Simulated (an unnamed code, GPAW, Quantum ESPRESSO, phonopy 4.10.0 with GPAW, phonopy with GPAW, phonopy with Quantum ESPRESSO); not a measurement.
# CaY3 (Pm-3m): modes at Γ in several programs, part 2 of 2

Wanted: relaxed cell and Γ modes of CaY3 (Pm-3m), from more than one program.

Quantum ESPRESSO 7.5; DFT LDA, plane waves, GBRV ultrasoft pseudopotentials (first level; the others are named where they enter).

So far. Step 5 (From forces to phonons, Quantum ESPRESSO LDA (own cell)): The lowest optical mode at Γ lies at 123 cm⁻¹. Step 6 (The level's own cell, GPAW LDA): Little changed from the start: no atom moved by 0.005 Å and no cell edge by 0.1 %.

The structure was built from a prototype and need not be the compound's stable phase.

**7. Forces on displaced atoms, GPAW LDA (own cell)**

Level of this step: DFT LDA, scalar-relativistic, plane waves, GPAW PAW setups (GPAW).

The input, forces.py:

```python
import os
import numpy as np
from ase.io import read, write
from gpaw import GPAW, PW, FermiDirac
from glob import glob
from ase.parallel import parprint, world

def calculator(label):
    return GPAW(mode=PW(500), xc='LDA', kpts={'size': (8, 8, 8), 'gamma': True}, occupations=FermiDirac(0.1),
                convergence={'forces': 1e-4, 'density': 1e-7}, maxiter=200, txt=label + '.txt')

forces = []
for name in sorted(glob('POSCAR-*')):
    atoms = read(name, format='vasp')
    atoms.calc = calculator(name.replace('POSCAR', 'disp'))
    forces.append(atoms.get_forces())
    parprint(name, 'energy', round(atoms.get_potential_energy(), 6), 'eV  largest force', round(float(abs(forces[-1]).max()), 5), 'eV/A', flush=True)
if world.rank == 0:
    np.save('forces.npy', np.array(forces))
```

The input, POSCAR:

```
Ca Y 
 1.0000000000000000
     4.9776609000000001    0.0000000000000000    0.0000000000000000
     0.0000000000000000    4.9776609000000001    0.0000000000000000
     0.0000000000000000    0.0000000000000000    4.9776609000000001
 Ca  Y  
   1   3
Direct
  0.0000000000000000  0.0000000000000000  0.0000000000000000
  0.0000000000000000  0.5000000000000000  0.5000000000000000
  0.5000000000000000  0.0000000000000000  0.5000000000000000
  0.5000000000000000  0.5000000000000000  0.0000000000000000
```

The input, displace.py:

```python
import phonopy
from phonopy.interface.calculator import read_crystal_structure, write_supercells_with_displacements

cell, info = read_crystal_structure('POSCAR', interface_mode='vasp')
ph = phonopy.Phonopy(cell, supercell_matrix=[1, 1, 1], primitive_matrix='P')
ph.generate_displacements(distance=0.02)
write_supercells_with_displacements('vasp', ph.supercell, ph.supercells_with_displacements)
ph.save('phonopy_disp.yaml')
print(len(ph.supercells_with_displacements), 'displaced supercells of', len(ph.supercell), 'atoms')
```

The run is started by

```sh
python displace.py
mpirun -n 4 gpaw python forces.py
```

What it wrote:

```text
POSCAR-001 energy -17.560674 eV  largest force 0.08295 eV/A
POSCAR-002 energy -17.560656 eV  largest force 0.05977 eV/A
```

Worked out from the results:

| Item | Value |
| --- | --- |
| net force left over, by displaced cell | 0, 0 eV/Å |

The largest force components lie between 0.060 and 0.083 eV/Å.

**8. Force constants by phonopy, GPAW LDA (own cell)**

The input, phonons.py:

```python
import numpy as np
import phonopy

ph = phonopy.load('phonopy_disp.yaml', produce_fc=False, is_nac=False)
f = np.load('forces.npy')
ph.forces = f - f.mean(axis=1, keepdims=True)
ph.produce_force_constants()
ph.symmetrize_force_constants()
ph.run_qpoints([[0, 0, 0]])
print('THz', np.round(ph.qpoints.frequencies[0], 3))
ph.set_irreps([0, 0, 0], degeneracy_tolerance=0.05)
ph.show_irreps()
```

The run is started by

```sh
python phonons.py
```

What it wrote:

```text
THz [-0.     0.     0.     3.677  3.677  3.677  4.02   4.02   4.02   5.51
  5.51   5.51 ]

-------------------------------
  Irreducible representations
-------------------------------
q-point: [0. 0. 0.]
Point group: m-3m
Point group at q-point: m-3m

Original rotation matrices:

     1         2         3         4         5         6
 --------  --------  --------  --------  --------  --------
  1  0  0  -1  0  0   0 -1  0   0  1  0  -1  0  0   1  0  0
  0  1  0   0 -1  0   1  0  0  -1  0  0   0 -1  0   0  1  0
  0  0  1   0  0 -1   0  0  1   0  0 -1   0  0  1   0  0 -1

     7         8         9        10        11        12
 --------  --------  --------  --------  --------  --------
  0  1  0   0 -1  0   1  0  0  -1  0  0   0 -1  0   0  1  0
 -1  0  0   1  0  0   0 -1  0   0  1  0  -1  0  0   1  0  0
  0  0  1   0  0 -1   0  0 -1   0  0  1   0  0 -1   0  0  1

    13        14        15        16        17        18
 --------  --------  --------  --------  --------  --------
 -1  0  0   1  0  0   0  1  0   0 -1  0   0  0  1   0  0 -1
  0  1  0   0 -1  0   1  0  0  -1  0  0   1  0  0  -1  0  0
  0  0 -1   0  0  1   0  0 -1   0  0  1   0  1  0   0 -1  0

    19        20        21        22        23        24
 --------  --------  --------  --------  --------  --------
  0  0  1   0  0 -1   0  0  1   0  0 -1   0  0  1   0  0 -1
  0 -1  0   0  1  0  -1  0  0   1  0  0   0  1  0   0 -1  0
  1  0  0  -1  0  0   0 -1  0   0  1  0  -1  0  0   1  0  0

    25        26        27        28        29        30
 --------  --------  --------  --------  --------  --------
  0  0 -1   0  0  1   0  0 -1   0  0  1   0  0 -1   0  0  1
  1  0  0  -1  0  0   0 -1  0   0  1  0  -1  0  0   1  0  0
  0 -1  0   0  1  0  -1  0  0   1  0  0   0  1  0   0 -1  0

    31        32        33        34        35        36
 --------  --------  --------  --------  --------  --------
  0  0 -1   0  0  1   0  1  0   0 -1  0   1  0  0  -1  0  0
[...]
37        38        39        40        41        42
 --------  --------  --------  --------  --------  --------
[...]
43        44        45        46        47        48
 --------  --------  --------  --------  --------  --------
[...]
Transformation matrix:

 1.000  0.000  0.000
 0.000  1.000  0.000
 0.000  0.000  1.000

Rotation matrices after transformation matrix:

     E         i        C4        S4       C4^2       sgh
 --------  --------  --------  --------  --------  --------
[...]
C4        S4       C4^2       sgh       C2        sgd
 --------  --------  --------  --------  --------  --------
[...]
C4^2       sgh       C2        sgd       C3        S6
 --------  --------  --------  --------  --------  --------
[...]
C2        sgd       C3        S6        C4        S4
 --------  --------  --------  --------  --------  --------
[...]
C3        S6        C2        sgd       C3        S6
 --------  --------  --------  --------  --------  --------
[...]
C4        S4        C3        S6        C4        S4
 --------  --------  --------  --------  --------  --------
[...]
0  1  0   0 -1  0   0  0  1   0  0 -1   0  0  1   0  0 -1
  1  0  0  -1  0  0   1  0  0  -1  0  0   0 -1  0   0  1  0

    C3        S6        C2        sgd       C3        S6
 --------  --------  --------  --------  --------  --------
  0 -1  0   0  1  0  -1  0  0   1  0  0   0 -1  0   0  1  0
  0  0  1   0  0 -1   0  0  1   0  0 -1   0  0 -1   0  0  1
 -1  0  0   1  0  0   0  1  0   0 -1  0   1  0  0  -1  0  0

    C2        sgd       C3        S6        C4        S4
 --------  --------  --------  --------  --------  --------
 -1  0  0   1  0  0   0  1  0   0 -1  0   1  0  0  -1  0  0
  0  0 -1   0  0  1   0  0 -1   0  0  1   0  0 -1   0  0  1
  0 -1  0   0  1  0  -1  0  0   1  0  0   0  1  0   0 -1  0

Character table:

  1 (  -0.000): T1u
    ( 3,   0.0) ( 3, 180.0) ( 1,   0.0) ( 1, 180.0) ( 1, 180.0) ( 1,   0.0)
    ( 1,   0.0) ( 1, 180.0) ( 1, 180.0) ( 1,   0.0) ( 1, 180.0) ( 1,   0.0)
    ( 1, 180.0) ( 1,   0.0) ( 1, 180.0) ( 1,   0.0) ( 0,   0.0) ( 0,   0.0)
    ( 1, 180.0) ( 1,   0.0) ( 0,   0.0) ( 0,   0.0) ( 1,   0.0) ( 1, 180.0)
    ( 0,   0.0) ( 0,   0.0) ( 1, 180.0) ( 1,   0.0) ( 0,   0.0) ( 0,   0.0)
    ( 1,   0.0) ( 1, 180.0) ( 0,   0.0) ( 0,   0.0) ( 1,   0.0) ( 1, 180.0)
    ( 0,   0.0) ( 0,   0.0) ( 1, 180.0) ( 1,   0.0) ( 0,   0.0) ( 0,   0.0)
    ( 1, 180.0) ( 1,   0.0) ( 0,   0.0) ( 0,   0.0) ( 1,   0.0) ( 1, 180.0)

  4 (   3.677): T2u
    ( 3,   0.0) ( 3, 180.0) ( 1, 180.0) ( 1,   0.0) ( 1, 180.0) ( 1,   0.0)
    ( 1, 180.0) ( 1,   0.0) ( 1, 180.0) ( 1,   0.0) ( 1,   0.0) ( 1, 180.0)
    ( 1, 180.0) ( 1,   0.0) ( 1,   0.0) ( 1, 180.0) ( 0,   0.0) ( 0,   0.0)
    ( 1,   0.0) ( 1, 180.0) ( 0,   0.0) ( 0,   0.0) ( 1, 180.0) ( 1,   0.0)
    ( 0,   0.0) ( 0,   0.0) ( 1,   0.0) ( 1, 180.0) ( 0,   0.0) ( 0,   0.0)
    ( 1, 180.0) ( 1,   0.0) ( 0,   0.0) ( 0,   0.0) ( 1, 180.0) ( 1,   0.0)
    ( 0,   0.0) ( 0,   0.0) ( 1,   0.0) ( 1, 180.0) ( 0,   0.0) ( 0,   0.0)
    ( 1,   0.0) ( 1, 180.0) ( 0,   0.0) ( 0,   0.0) ( 1, 180.0) ( 1,   0.0)

  7 (   4.020): T1u
[...]
10 (   5.510): T1u
    ( 3,   0.0) ( 3, 180.0) ( 1,   0.0) ( 1, 180.0) ( 1, 180.0) ( 1,   0.0)
    ( 1,   0.0) ( 1, 180.0) ( 1, 180.0) ( 1,   0.0) ( 1, 180.0) ( 1,   0.0)
    ( 1, 180.0) ( 1,   0.0) ( 1, 180.0) ( 1,   0.0) ( 0,   0.0) ( 0,   0.0)
    ( 1, 180.0) ( 1,   0.0) ( 0,   0.0) ( 0,   0.0) ( 1,   0.0) ( 1, 180.0)
    ( 0,   0.0) ( 0,   0.0) ( 1, 180.0) ( 1,   0.0) ( 0,   0.0) ( 0,   0.0)
    ( 1,   0.0) ( 1, 180.0) ( 0,   0.0) ( 0,   0.0) ( 1,   0.0) ( 1, 180.0)
    ( 0,   0.0) ( 0,   0.0) ( 1, 180.0) ( 1,   0.0) ( 0,   0.0) ( 0,   0.0)
    ( 1, 180.0) ( 1,   0.0) ( 0,   0.0) ( 0,   0.0) ( 1,   0.0) ( 1, 180.0)
```

Numbers from this step:

| Property | Result |
| --- | --- |
| lowest optical zone-centre mode | 122.7 cm⁻¹ |

No LO-TO term; unit eigenvectors of the mass-weighted matrix. Modes at Γ, with each element's share of the kinetic energy:

```
mode  frequency (cm⁻¹)  symmetry  Ca %  Y %
   1               0.0       T1u    13   87
   2               0.0       T1u    13   87
   3               0.0       T1u    13   87
   4             122.7       T2u     0  100
   5             122.7       T2u     0  100
   6             122.7       T2u     0  100
   7             134.1       T1u     8   92
   8             134.1       T1u     8   92
   9             134.1       T1u     8   92
  10             183.8       T1u    79   21
  11             183.8       T1u    79   21
  12             183.8       T1u    79   21
```

The highest optical mode goes from 183.8 cm⁻¹ in the first level to 183.8 cm⁻¹, in a cell 0.3 % larger.

**9. Side by side: Quantum ESPRESSO LDA GBRV ultrasoft 40 (own cell) and GPAW LDA 500 (own cell)**

Modes are matched by rank at each shared wavevector, so modes of unlike symmetry can be paired where their order differs.

Worked out from the results:

* root-mean-square difference: 0.52 cm⁻¹
* largest difference: 0.89 cm⁻¹

Mode numbers are those of the first run; the acoustic modes at Γ are left out. Frequencies side by side, by row:

```
q (reciprocal lattice)  mode  Quantum ESPRESSO LDA GBRV ultrasoft 40 (own cell) (cm⁻¹)  GPAW LDA 500 (own cell) (cm⁻¹)
                 0 0 0     4                                                     122.8                           122.7
                 0 0 0     5                                                     122.8                           122.7
                 0 0 0     6                                                     122.8                           122.7
                 0 0 0     7                                                       135                           134.1
                 0 0 0     8                                                       135                           134.1
                 0 0 0     9                                                       135                           134.1
                 0 0 0    10                                                     183.8                           183.8
                 0 0 0    11                                                     183.8                           183.8
                 0 0 0    12                                                     183.8                           183.8
```

The largest difference on the solved modes is 0.89 cm⁻¹, 0.48 % of the first level's highest frequency.

**10. Forces on displaced atoms, GPAW LDA dzp**

Atomic orbitals (dzp) on a grid make a smaller and less complete basis than plane waves.

This step: DFT LDA, scalar-relativistic, numerical atomic orbitals (dzp), GPAW PAW setups (GPAW 26.7.0).

forces.py: that of step 7 with these lines changed.

```diff
@@ -3,3 +3,3 @@
 from ase.io import read, write
-from gpaw import GPAW, PW, FermiDirac
+from gpaw import GPAW, FermiDirac
 from glob import glob
@@ -8,4 +8,4 @@
 def calculator(label):
-    return GPAW(mode=PW(500), xc='LDA', kpts={'size': (8, 8, 8), 'gamma': True}, occupations=FermiDirac(0.1),
-                convergence={'forces': 1e-4, 'density': 1e-7}, maxiter=200, txt=label + '.txt')
+    return GPAW(mode='lcao', basis='dzp', h=0.14, xc='LDA', kpts={'size': (8, 8, 8), 'gamma': True},
+                occupations=FermiDirac(0.1), convergence={'density': 1e-7}, maxiter=200, txt=label + '.txt')
```

The input, POSCAR:

```
Ca Y 
 1.0000000000000000
     4.9729210000000004    0.0000000000000000    0.0000000000000000
     0.0000000000000000    4.9729210000000004    0.0000000000000000
     0.0000000000000000    0.0000000000000000    4.9729210000000004
 Ca  Y  
   1   3
Direct
  0.0000000000000000  0.0000000000000000  0.0000000000000000
  0.0000000000000000  0.5000000000000000  0.5000000000000000
  0.5000000000000000  0.0000000000000000  0.5000000000000000
  0.5000000000000000  0.5000000000000000  0.0000000000000000
```

displace.py is that of step 7.

The run is started by

```sh
python displace.py
mpirun -n 4 gpaw python forces.py
```

What it wrote:

```text
POSCAR-001 energy -16.787526 eV  largest force 0.09037 eV/A
```

The run was cut off at its time limit.

The time allotted to this level ran out, so this level gives no phonons.

**11. All levels side by side**

Results are set side by side.

Optical modes at the zone centre, no LO-TO term. Levels:

```
                                            level  volume (Å³/atom)  highest (cm⁻¹)  median (cm⁻¹)  lowest optical (cm⁻¹)  imaginary modes
Quantum ESPRESSO LDA GBRV ultrasoft 40 (own cell)             30.75           183.8            135                  122.8                0
                          GPAW LDA 500 (own cell)             30.83           183.8          134.1                  122.7                0
```

The highest mode spans 183.8 to 183.8 cm⁻¹ over the rows.

**12. Results**

```
space group after relaxation                                                       : Pm-3m
highest and lowest optical mode, Quantum ESPRESSO LDA GBRV ultrasoft 40 (own cell) : 184 and 123 cm⁻¹
highest and lowest optical mode, GPAW LDA 500 (own cell)                           : 184 and 123 cm⁻¹
highest optical zone-centre mode (no LO-TO term) (first level)                     : 183.8 cm⁻¹
```

In words: With Quantum ESPRESSO LDA the optical modes of CaY3 at the zone centre run from 123 to 184 cm⁻¹, so it is stable at Γ. Each in its own relaxed cell, GPAW LDA 500 misses Quantum ESPRESSO LDA GBRV ultrasoft 40 by 0.28 % of its highest frequency (root mean square). Where modes are paired by rank, a crossing of modes can hide larger changes than these shares show. No phonons were obtained from GPAW LDA dzp. No row of the table has an imaginary mode at the zone centre; other wavevectors were not solved. These are harmonic frequencies at zero temperature: anharmonic shifts and linewidths and thermal expansion are left out. In a metal the frequencies hang on the k mesh and the smearing, most of all near Kohn anomalies. The runs are without spin polarisation, although the cell has an odd electron count or an open d or f shell, so a magnetic state was not tested. The unnamed code's run uses PAW files made for PBE under another functional. The structure is a hypothetical one, built on a prototype. The electrons are smeared by 0.1 eV in the forces, which acts like an electron temperature; in a metal or semimetal, modes can move by several per cent with it and with the k mesh.

[Host names and launcher messages were left out of these logs when they were recorded.]

[Logs are printed without paths, hosts, clocks, repeated set-up lines and the standing remarks that a program may print on its own settings, such as how far it seeks lower states.]

[Hosts, paths, dates, database ids (printed as entryN), source tags and the programs' standing remarks are cut or masked in the printed files.]
